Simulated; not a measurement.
# GaAs monolayer: optical mode 3 E to A' single part against strain, fitted and tested on a withheld row

System: GaAs monolayer, 1 Ga and 1 As in the cell. From the study “GaAs monolayer under uniaxial strain along a, the zigzag direction, with the width clamped”.

Method: DFT PBEsol, scalar-relativistic, plane waves, PAW; PAW set soft_1. Settings shared by all rows: cutoff 420 eV, 9×9×1 k-mesh. The width is clamped, so the contraction across the strain that a free sheet shows is left out. These are harmonic frequencies at zero temperature: anharmonic shifts, linewidths and thermal expansion are left out. The starting cell was built on a prototype and not taken from a measurement. The PAW files were made for PBE; the program adapts parts of them to the functional of the run, but their partial waves stay those of PBE, an approximation that was not tested in this session. Only the zone centre was solved, so an instability at another wavevector cannot show here. In a sheet the LO-TO splitting vanishes at the zone centre, so no such term is missing here.

Optical modes are counted from below at rest and tracked from member to member by their patterns, and modes that stay within 0.3 cm⁻¹ of each other stand once; the cell is clamped and the atoms are relaxed.

Computed values, one withheld:

```tsv
strain (%)	optical mode 3 E to A' single part (cm⁻¹)
-3	304.66
-2	301.04
-1	?
0	293.64
1	289.90
2	286.17
3	282.45
4	278.74
5	275.06
```

Fit the rows given and predict the optical mode 3 E to A' single part at strain = -1 %.

**Law.** A mode that keeps its pattern shifts smoothly with strain, linearly at first; a cubic holds the slope and its change. In symbols, ω = c0 + c1 x + c2 x² + c3 x³, x in %, with optical mode 3 E to A' single part in cm⁻¹.

**Fit.** Least squares on 8 rows gives c0 = 293.639, c1 = -3.7236, c2 = -0.0094602 and c3 = 0.0022294.

```tsv
strain (%)	computed	fit	computed − fit
-3	304.66	304.664	-0.004
-2	301.04	301.031	0.009
0	293.64	293.639	0.001
1	289.90	289.908	-0.008
2	286.17	286.172	-0.002
3	282.45	282.443	0.007
4	278.74	278.736	0.004
5	275.06	275.063	-0.003
```

At zero strain the mode shifts by -3.72 cm⁻¹, or -1.27 %, for each percent of strain.

**Prediction.** At strain = -1 % the law predicts 297.351 cm⁻¹. The computed value is 297.37 cm⁻¹, 0.019 above the prediction (under 0.1 % of it). The row lies between fitted rows, so this is an interpolation. The miss is 3.4 times the rms residual of the fit, 0.006.

Wall times in the study that this comes from, which may hold more runs than are used here (PBEsol, GaAs, 2 atoms, k-mesh 9×9×1, cutoff 420 eV), all on 4 threads of Arm Neoverse V1, shared host:

| run | runs | wall time |
| --- | --- | --- |
| cell relaxation | 2 | 8.8 to 13 s each |
| DFPT phonons | 9 | 25 to 33 s each |
| relaxation of atoms | 8 | 16 to 17 s each |

[Logs are printed without paths, hosts, clocks, repeated set-up lines and the standing remarks that a program may print on its own settings, such as how far it seeks lower states.]

[Hosts, paths, dates, database ids (printed as entryN), source tags and the programs' standing remarks are cut or masked in the printed files.]
